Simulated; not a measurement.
# Sc2NF2 monolayer: phonon inputs changed

Which inputs matter for the phonons of Sc2NF2 monolayer, and which break the run?

Main program and level: unnamed code; DFT PBE, scalar-relativistic, plane waves, PAW; PAW set soft_1.

## Step 1: Starting point

The cell holds 5 atoms: 1 N, 2 Sc and 2 F. Its edges and angles: a = 3.197 Å, b = 3.197 Å, c = 33.200 Å, α = 90.0°, β = 90.0°, γ = 120.0°. Vacuum lies along c.

## Step 2: Zone-centre response

The cell comes from relaxations at this level that are not shown. The zone centre comes first: it holds the modes that light can see, as far as symmetry allows. No field response is asked, since the mesh shows no gap.

File input.yaml:

```yaml
crystal:
  lattice:
    - [3.1965550673, 0.0, 0.0]
    - [-1.5982775336, 2.7682978929, 0.0]
    - [0.0, 0.0, 33.2]
  atoms:
    - { symbol: "N", position: [0.0, 0.0, 0.3012048193] }
    - { symbol: Sc, position: [0.3333333333, 0.6666666667, 0.3380581579] }
    - { symbol: Sc, position: [0.6666666667, 0.3333333333, 0.2643514806] }
    - { symbol: F, position: [0.6666666667, 0.3333333333, 0.3739954509] }
    - { symbol: F, position: [0.3333333333, 0.6666666667, 0.2284141877] }
  periodic: [true, true, false]
kpoints:
  mp_grid: { grid: [12, 12, 1] }
hamiltonian:
  xc: pbe
  pseudopotentials: { kind: paw, paw: { folder: soft_1 } }
scf:
  occupations: { method: methfessel_paxton, width: 0.2 }
output:
  eigenvalues: true
phonons:
  method: dfpt
```

Command:

```bash
> dft run input.yaml --threads 4 --pin off --max-ram 16384MiB --backend cpu --events-out ev --progress --plain --runs-dir out
```

Numbers of over 12 decimals in the logs are rounded to 6 here.

Log:

```text
Warning: crystal.symmetry: narrowed to the stabiliser of the run's FFT grids — unitary ops 12 → 6. A phonons.method: dfpt run fills in the rows of the dynamical matrix that it does not solve by its symmetry operations, which is exact only for operations that map its FFT grids onto themselves: filled in by any other, the frequencies could depend on the order in which like atoms are typed, or, by more than the grids' own error, on where the crystal sits among the grids' points. Excluded: 6 operations. The run can therefore solve more perturbations, solve them on more k-points, or both, and cost more. [rest of the remark cut]
Engine: dft, aarch64-unknown-linux-gnu
Pseudopotentials: kind: paw
Pseudopotential: N, paw, valence charge 5, recommended cutoff 420 eV (normal), soft_1/N.paw
Pseudopotential: Sc, paw, valence charge 11, recommended cutoff 420 eV (normal), soft_1/Sc.paw
Pseudopotential: F, paw, valence charge 7, recommended cutoff 420 eV (normal), soft_1/F.paw
Functional definition: PBE
  parameter kappa = 0.804
  parameter beta = 0.066725
  exchange = pbe_x(kappa = kappa, mu = beta*pi^2/3)
  correlation = pbe_c(beta = beta)
Crystal: 5 atoms, lattice volume = 293.787 Å³
Basis set: ecut = 420 eV, 5811 PW (Γ), exchange–correlation on 48×48×450 points (8 copies of the dense FFT grid, shifted against one another)
Bands: 26, of which v1, the nominal top of the filled ones, is band 21 counted from 1 (20 counted from 0)
Symmetry: 12 space group operations
k-points: 43 of 144 (irreducible under 2 space group operations, time reversal used)
Non-local potential: N, projectors of the file, l = 0: 2, l = 1: 2, l = 2: 1
Non-local potential: Sc, projectors of the file, l = 0: 3, l = 1: 2, l = 2: 3, l = 3: 1
Non-local potential: F, projectors of the file, l = 0: 2, l = 1: 2, l = 2: 1
PAW form: soft (Blöchl's): semilocal exchange-correlation on the pseudo side does not see the compensation charge
PAW one-centre angular grid: N, 110 points (default); XC on 64 Gauss nodes
PAW one-centre angular grid: Sc, 590 points (default); XC on 64 Gauss nodes
PAW one-centre angular grid: F, 110 points (default); XC on 64 Gauss nodes
Initial density: superposition of atomic densities (neutral atoms: chi_scale 0, normalization atom)
Initial wavefunctions: pseudopotential atomic-orbital guess
Functional: x = pbe(κ = 0.804, μ = 0.219515), c = pbe(β = 0.066725)
SCF iter   1: F=—  HF=-6285.659242 eV  |F-HF|=—  |Δ(HF+E_count)|=         —  Δρ=6.38e-2  dr2=1.68e1  ethr=3.10e-3  ⟨swp⟩=10.0  Hψ=7308  notcnv=0
preconditioner: auto → LDOS  [insulator: Δε(μ)=0.163 eV  Ē_g=10.675 eV  σ=0.200 eV  W_gap=0.61  n_scr=20 (ndim 8)  ℏωp=9.9 eV  f_vac=0.759  D(μ)=1.48/eV (n_scr^D=10)  ε∞_Penn≈1.9  β→1.0]
SCF iter   2: F=—  HF=-6288.416308 eV  |F-HF|=—  |Δ(HF+E_count)|=    2.76e0  S|Δr|=    0.00e0  Δρ=1.07e-1  dr2=3.68e1  ethr=3.10e-3  ⟨swp⟩=7.0  Hψ=3886  notcnv=0  defer=50
SCF iter   3: F=—  HF=-6281.627265 eV  |F-HF|=—  |Δ(HF+E_count)|=    6.79e0  S|Δr|=    0.00e0  Δρ=3.28e-2  dr2=2.22e0  ethr=3.10e-3  ⟨swp⟩=5.6  Hψ=3093  notcnv=0  defer=27
SCF iter   4: F=—  HF=-6281.261984 eV  |F-HF|=—  |Δ(HF+E_count)|=   3.65e-1  S|Δr|=    0.00e0  Δρ=9.58e-3  dr2=2.70e-1  ethr=3.10e-3  ⟨swp⟩=2.3  Hψ=2199  notcnv=0  defer=29
SCF iter   5: F=—  HF=-6281.205878 eV  |F-HF|=—  |Δ(HF+E_count)|=   5.61e-2  S|Δr|=    0.00e0  Δρ=3.78e-3  dr2=7.68e-2  ethr=6.60e-4  ⟨swp⟩=3.0  Hψ=2221  notcnv=0  defer=29
SCF iter   6: F=—  HF=-6281.186471 eV  |F-HF|=—  |Δ(HF+E_count)|=   1.94e-2  S|Δr|=    0.00e0  Δρ=9.12e-4  dr2=3.69e-3  ethr=1.87e-4  ⟨swp⟩=2.7  Hψ=2103  notcnv=0  defer=29
SCF iter   7: F=—  HF=-6281.186128 eV  |F-HF|=—  |Δ(HF+E_count)|=   3.43e-4  S|Δr|=    0.00e0  Δρ=4.23e-4  dr2=7.84e-4  ethr=9.00e-6  ⟨swp⟩=3.4  Hψ=2255  notcnv=0  defer=29
SCF iter   8: F=—  HF=-6281.185914 eV  |F-HF|=—  |Δ(HF+E_count)|=   2.13e-4  S|Δr|=    0.00e0  Δρ=1.18e-4  dr2=7.49e-5  ethr=1.91e-6  ⟨swp⟩=3.6  Hψ=2377  notcnv=0  defer=29
SCF iter   9: F=—  HF=-6281.185909 eV  |F-HF|=—  |Δ(HF+E_count)|=   5.68e-6  S|Δr|=    0.00e0  Δρ=2.98e-5  dr2=3.55e-6  ethr=1.83e-7  ⟨swp⟩=2.9  Hψ=1778  notcnv=0  defer=29
SCF iter  10: F=—  HF=-6281.185790 eV  |F-HF|=—  |Δ(HF+E_count)|=   1.19e-4  S|Δr|=    0.00e0  Δρ=9.70e-6  dr2=2.31e-7  ethr=8.67e-9  ⟨swp⟩=3.3  Hψ=2372  notcnv=0  defer=29
SCF iter  11: F=—  HF=-6281.185790 eV  |F-HF|=—  |Δ(HF+E_count)|=   9.76e-8  S|Δr|=    0.00e0  Δρ=1.66e-6  dr2=5.23e-9  ethr=5.63e-10  ⟨swp⟩=3.4  Hψ=2395  notcnv=0  defer=29
SCF iter  12: F=—  HF=-6281.185790 eV  |F-HF|=—  |Δ(HF+E_count)|=   1.99e-8  S|Δr|=    0.00e0  Δρ=2.73e-7  dr2=2.45e-10  ethr=1.28e-11  ⟨swp⟩=3.5  Hψ=2476  notcnv=0  defer=29
SCF iter  13: F=-6281.185790 eV  HF=-6281.185790 eV  |F-HF|=3.82e-11  |Δ(HF+E_count)|=  5.55e-11  S|Δr|=    0.00e0  Δρ=4.29e-8  dr2=3.12e-12  ethr=1.00e-12  ⟨swp⟩=18.7  Hψ=11399  notcnv=0
SCF 1 converged in 13 iterations: F = -6281.185790 eV  dr2 = 3.12e-12
  greatest PAW one-centre occupation: 0.998 electrons in one spin orbital (limit 2), on the Sc atom at site 2 (counted from 0), in its partial waves of l = 0
DFPT response loops at Γ: preconditioner auto → none (partly filled bands, converged f_vac=0.777); β = 0.50; Broyden in place of MSR1
SCF converged after 13 iterations
Stability not checked: this state was not tested for a lower state beside it, because cold or Methfessel-Paxton smearing, or corrected tetrahedra, fill the levels in a way that the test cannot read (fill_not_monotonic; see scf.lower_state_search)
Free energy (F): -6281.185790 eV
Harris-Foulkes:  -6281.185790 eV  (|F-HF|=3.82e-11)
Internal energy: -6281.188251 eV  (E = F + TS)
E sigma→0 (E₀):  -6281.186405 eV
Entropy (-TS):   0.002461 eV (0.492 meV/atom)
Fermi energy:    -3.802665 eV
--- Per-component energies (eV) ---
  E_band       = -948.320858
  E_kinetic    = 943.775288
  E_local      = -111203.937467  (includes V_loc(G=0)·N_el)
  E_nonlocal   = 491.179266
  E_hartree    = 54909.257923
  E_xc         = -388.634431
  E_vxc        = -488.550270  (∫ρ·V_xc dr)
  E_paw        = -2517.902252  (= ΣΔE_a)
  E_vpaw       = -509.305686  (= ΣTr[D̂ρ^β])
  E_aug_tail   = 0.002298  (compensation charges beyond the density's cutoff)
  E_ewald      = 51485.071124
  E_smearing   = 0.002461  (= −TS)
  E_closure    = 0.000000  (closes the sum)
  Σ components = -6281.185790   (vs F -6281.185790, Δ=0.00e0)
--- Band table (eV; the first three rows and the last of 43) ---
  k-point 0: bands = [... 17 lower, -8.2964, -7.3767, -7.3767, -2.9231, -2.9231, -2.7425, -1.7119 (-1.7119°), -1.6437, ... 1 higher]
  k-point 1: bands = [... 17 lower, -8.2522, -7.5683, -7.4162, -3.0917, -2.8117, -2.7066, -1.6275, -1.5942, ... 1 higher]
  k-point 2: bands = [... 17 lower, -8.1758, -7.9975, -7.5088, -3.5069, -2.5475, -2.5035, -1.6494, -1.5110, ... 1 higher]
  k-point 42: bands = [... 17 lower, -8.8075, -8.3167, -8.1096, -3.0899, -3.0743, -1.3600, -1.3236, -1.1366, ... 1 higher]
  ° read free of the cell's end (the report's vacuum.weakly_bound_levels)
--- Phonons (Γ-DFPT): 10 representative perturbations + reference, on 43 of 144 k-points (Σ response iterations 49) ---
  ASR residual: 4.091e-5 → 0.000e0 eV/Å²; symmetrization residual: 1.059e-5 eV/Å²
  The last average, over the group as it would stand without the narrowing to the FFT grids, took up to 1.615e-6 eV/Å² of the zone centre's force constants
  ASR residual per site (eV/Å²): 2.48e-5 4.03e-5 4.09e-5 3.58e-5 3.70e-5
  Γ frequencies (cm⁻¹): 0.00 0.00 0.00 167.91 167.91 262.88 274.43 274.43 276.46 276.46 424.07 487.39 504.38 504.38 547.11
  non-analytic LO–TO correction: not included (Born effective charges unavailable; polar crystals: no LO–TO splitting at Γ)
```

The job ended after 2.1 min (4 threads of Arm Neoverse V1, shared host; peak memory 1.5 GiB).

Numbers from this step:

- gap on the k-mesh: 0 eV
- sum-rule residual before enforcement: 4.09e-5 eV/Å²
- point group: -3m
- area per atom: 1.77 Å²
- highest optical mode at the zone centre (no LO-TO term): 547.1 cm⁻¹
- lowest optical zone-centre mode: 167.9 cm⁻¹

Patterns of degenerate modes are one choice out of their space. The modes at Γ (shares of kinetic energy by element, %):

```
mode  frequency (cm⁻¹)  symmetry  N %  Sc %  F %
   1               0.0  acoustic   10    63   27
   2               0.0  acoustic   10    63   27
   3               0.0  acoustic   10    63   27
   4             167.9        Eg    0    52   48
   5             167.9        Eg    0    52   48
   6             262.9       A1g    0    41   59
   7             274.4        Eu    3    24   73
   8             274.4        Eu    3    24   73
   9             276.5        Eg    0    48   52
  10             276.5        Eg    0    48   52
  11             424.1       A2u   20    13   67
  12             487.4       A1g    0    59   41
  13             504.4        Eu   87    12    0
  14             504.4        Eu   87    12    0
  15             547.1       A2u   70    24    6
```

Displacements in mode 4 (167.9 cm⁻¹), the largest set to 1:
```
N1   0.00  0.00  0.00
Sc2 -0.67 -0.63  0.00
Sc3  0.67  0.63  0.00
F4  -1.00 -0.94  0.00
F5   1.00  0.94  0.00
```

Displacements in mode 13 (504.4 cm⁻¹), the largest set to 1:
```
N1   1.00 -0.01  0.00
Sc2 -0.15  0.00  0.00
Sc3 -0.15  0.00  0.00
F4  -0.02  0.00  0.00
F5  -0.02  0.00  0.00
```

Before it was imposed, the acoustic sum rule was missed by 4.1e-5 eV/Å². Small misses are needed for a sound result but don't prove that mesh and cutoff are converged. The lowest optical mode is real, 168 cm⁻¹.

## Step 3: Response at finite wavevector

Stability and thermal properties need the whole zone. Linear response on a 6×6×1 q mesh gives force constants as far as a supercell of that size would.

input.yaml: that of step 2 with these lines changed.

```diff
@@ -23 +23,10 @@
   method: dfpt
+  qmesh: [6, 6, 1]
+  temperatures: { t_max: 1000, t_step: 50 }
+  qpath:
+    path:
+      - [0.0, 0.0, 0.0]
+      - [0.5, 0.0, 0.0]
+      - [0.33333333, 0.33333333, 0.0]
+      - [0.0, 0.0, 0.0]
+    npoints: 10
```

Log:

```text
[...]
Crystal: 5 atoms, lattice volume = 293.787 Å³
Basis set: ecut = 420 eV, 5811 PW (Γ), exchange–correlation on 48×48×450 points (8 copies of the dense FFT grid, shifted against one another)
Bands: 26, of which v1, the nominal top of the filled ones, is band 21 counted from 1 (20 counted from 0)
Symmetry: 12 space group operations
k-points: 19 of 144 (irreducible under 6 space group operations, time reversal used)
[...]
SCF iter   1: F=—  HF=-6285.658937 eV  |F-HF|=—  |Δ(HF+E_count)|=         —  Δρ=6.39e-2  dr2=1.68e1  ethr=3.10e-3  ⟨swp⟩=10.5  Hψ=3275  notcnv=0
[...]
SCF iter  13: F=-6281.185790 eV  HF=-6281.185790 eV  |F-HF|=3.64e-11  |Δ(HF+E_count)|=  1.86e-10  S|Δr|=    0.00e0  Δρ=4.22e-8  dr2=5.12e-12  ethr=1.00e-12  ⟨swp⟩=18.4  Hψ=5090  notcnv=0
SCF 1 converged in 13 iterations: F = -6281.185790 eV  dr2 = 5.12e-12
[...]
phonons: the bands overlap, so this run is a metal and interpolates without the dipole-dipole term. If the crystal is really an insulator or semiconductor, its LO-TO splitting is missing
NSCF: frozen V_eff on 19 k-points
[...]
DFPT response loops at q = (0, 0, 0) (fractional): preconditioner auto → none (partly filled bands, converged f_vac=0.777); β = 0.50; Broyden in place of MSR1
[...]
SCF converged after 13 iterations
[...]
Free energy (F): -6281.185790 eV
[...]
Internal energy: -6281.188251 eV  (E = F + TS)
E sigma→0 (E₀):  -6281.186405 eV
Entropy (-TS):   0.002461 eV (0.492 meV/atom)
Fermi energy:    -3.802665 eV
[...]
--- Band table (eV; the first three rows and the last of 19) ---
  k-point 0: bands = [... 17 lower, -8.2964, -7.3767, -7.3767, -2.9231, -2.9231, -2.7425, -1.7119 (-1.7119°), -1.6437, ... 1 higher]
  k-point 1: bands = [... 17 lower, -8.2522, -7.5683, -7.4162, -3.0917, -2.8117, -2.7066, -1.6275, -1.5942, ... 1 higher]
  k-point 2: bands = [... 17 lower, -8.1758, -7.9975, -7.5088, -3.5069, -2.5475, -2.5035, -1.6494, -1.5110, ... 1 higher]
  k-point 18: bands = [... 17 lower, -8.7166, -8.7166, -8.1137, -2.6702, -2.3094, -2.3094, -1.2799, -0.9766, ... 1 higher]
  ° read free of the cell's end (the report's vacuum.weakly_bound_levels)
--- Phonons (Γ-DFPT): 10 representative perturbations + reference (Σ response iterations 49) ---
  ASR residual: 7.464e-5 → 0.000e0 eV/Å²; symmetrization residual: 2.983e-6 eV/Å²
[...]
ASR residual per site (eV/Å²): 7.46e-5 1.29e-5 1.45e-5 4.36e-5 3.83e-5
[...]
--- Phonons (arbitrary-q DFPT): 7 irreducible q on the 6×6×1 mesh ---
  q = [0.0000, 0.0000, 0.0000] (star 1, of the zone-centre solve; hermiticity 2.74e-7, symmetrization 4.41e-11, taken by the last average 1.37e-7): -0.00 -0.00 0.00 167.91 167.91 262.88 274.43 274.43 276.46 276.46 424.07 487.39 504.38 504.38 547.11
  q = [0.0000, 0.1667, 0.0000] (star 6, 15 solved perturbations on 78 of 144 k-point pairs; hermiticity 3.03e-7, symmetrization 1.06e-10, taken by the last average 6.68e-7): 56.81 95.54 147.90 179.64 204.16 241.20 272.18 276.47 283.58 292.49 403.67 414.71 498.35 499.22 525.72
[...]
q = [0.1667, 0.1667, 0.0000] (star 6, 10 solved perturbations in 1110 linear systems a pass and spin channel, the states on 144 of 144 k-point pairs; hermiticity 6.29e-7, symmetrization 2.02e-10, taken by the last average 1.07e-6): 124.72 157.60 197.60 205.88 237.32 240.79 270.48 275.14 289.42 294.86 379.97 391.18 481.72 488.81 508.68
[...]
sum rule: each row above includes the acoustic sum rule's correction from the zone centre's row sums; it moved no ω² by more than (1.20 cm⁻¹)²
  mesh force constants: q→R imaginary residual 9.39e-19; ASR residual 7.464e-5 → 0.000e0 eV/Å²; symmetrization residual 5.329e-15 eV/Å²
  interpolated dispersion: 31 rows × 15 modes
  density of states and harmonic sums: on the 24×24×1 q-mesh, interpolated from the force constants of a 6×6×1 supercell (no non-analytic term)
  largest difference from the sums on the solved wave vectors: F 2.42e-2 eV, S 3.09e-5 and C_V 6.73e-6 eV/K
  zero-point energy: 0.285990 eV/cell   skipped modes (ω ≤ 0): 3   left out of the sums: 3.47e-4 of the cell's modes: C_V's classical limit lies that fraction below 3 k_B per atom; for a crystal, a wire or a layer, F and S can be off by more, and a phonons.interpolated_qmesh denser along its periods is the remedy for the sampling
```

The job ended after 28 min (4 threads; peak memory 2.7 GiB).

This step gave:

```
sum-rule residual before enforcement                       : 7.46e-5 eV/Å²
lowest frequency on the path                               : 0 cm⁻¹
highest frequency on the path or at a solved wavevector    : 547.1 cm⁻¹
mean frequency                                             : 307.6 cm⁻¹
lowest mode on the q mesh (acoustic modes at Γ apart)      : 56.81 cm⁻¹
zero-point energy per atom                                 : 57.2 meV
heat capacity at 300 K                                     : 20.59 J/(mol atoms K)
vibrational entropy at 300 K                               : 19.70 J/(mol atoms K)
edges of the widest gap between branches, on path and mesh : 328.5, 355.7 cm⁻¹
```

Frequencies (cm⁻¹) solved at each irreducible wavevector; negative means imaginary. Frequencies by wavevector, by row:

```
q in reciprocal lattice units  star  mode 1  mode 2  mode 3  mode 4  mode 13  mode 14  mode 15
                        0 0 0     1       0       0       0   167.9    504.4    504.4    547.1
                   0 0.1667 0     6    56.8    95.5   147.9   179.6    498.4    499.2    525.7
                   0 0.3333 0     6   150.3   168.8   203.9   206.6    477.1    486.8    507.9
                     0 -0.5 0     3   205.4   216.7   217.2     218    486.2    494.6    522.9
              0.1667 0.1667 0     6   124.7   157.6   197.6   205.9    481.7    488.8    508.7
              0.1667 0.3333 0    12   197.5   209.8   223.1   233.8    480.4    490.9    510.7
              0.3333 0.3333 0     2   230.1   230.1   248.3   248.3    484.8    504.2    504.2
```

Symmetry leaves 7 wavevectors to solve. The lowest mode among them, the acoustic zeros apart, lies at q = (0, 0.167, 0) and is real, 56.8 cm⁻¹.

## Step 4: Test: a key typed from memory

The change under test: a key typed from memory. Against the base run the input also has no q mesh and a cap on SCF iterations.

This step: DFT PBE, scalar-relativistic, plane waves, PAW.

input.yaml: that of step 3 with these lines changed.

```diff
@@ -19,2 +19,3 @@
   occupations: { method: methfessel_paxton, width: 0.2 }
+  max_iter: 100
 output:
@@ -23,10 +24,2 @@
   method: dfpt
-  qmesh: [6, 6, 1]
-  temperatures: { t_max: 1000, t_step: 50 }
-  qpath:
-    path:
-      - [0.0, 0.0, 0.0]
-      - [0.5, 0.0, 0.0]
-      - [0.33333333, 0.33333333, 0.0]
-      - [0.0, 0.0, 0.0]
-    npoints: 10
+  eigenvector: [2, 2, 2]
```

Log:

```text
Error: YAML parse error: error: line 25 column 3: unknown field `eigenvector`, expected one of method, supercell, amplitude, qpath, qmesh, interpolated_qmesh, qpoints, eigenvectors, temperatures, dr2_threshold, exx_dynamical_matrix_threshold, symmetry_images, mixed_precision, dielectric, raman, dynamical_quadrupoles, non_analytic_term, field_mesh, carrier_screening, isolated, response_accuracy, lo_to_directions, rigi [...]
  --> <input>:25:3
   |
23 | phonons:
24 |   method: dfpt
25 |   eigenvector: [2, 2, 2]
   |   ^ unknown field `eigenvector`, expected one of method, supercell, amplitude, qpath, qmesh, interpolated_qmesh, qpoints, eigenvectors, temperatures, dr2_threshold, exx_dynamical_matrix_threshold, symmetry_images, mixed_precision, dielectric, raman, dynamical_quadrupoles, non_analytic_term, field_mesh, carrier_screening, isolated, response_accuracy, lo_to_directions, rigid_motions, displaced_sites, displacement_patterns, masses, electron_phonon_deformation_potentials, third_order, lattice_thermal_conductivity, electrical_resistivity, superconductivity, electron_phonon_force_constants, electron_occupations, carrier_mobility, self_consistent, thermal_expansion, commensurate_couplings
```

The job ended after 0.02 s (4 threads; peak memory 0.023 GiB).

The input was rejected at the start.

The program's message: “Error: YAML parse error: error: line 25 column 3: unknown field `eigenvector`, expected one of method, supercell, amplitude, qpath, qmesh, interpolated_qmesh, qpoints, eigenvectors, temperatures, dr2_ …”

A key was misspelt on purpose.

(Part 1 of 2 ends here.)

[Logs are printed without paths, hosts, clocks, repeated set-up lines and the standing remarks that a program may print on its own settings, such as how far it seeks lower states.]

[Hosts, paths, dates, database ids (printed as entryN), source tags and the programs' standing remarks are cut or masked in the printed files.]
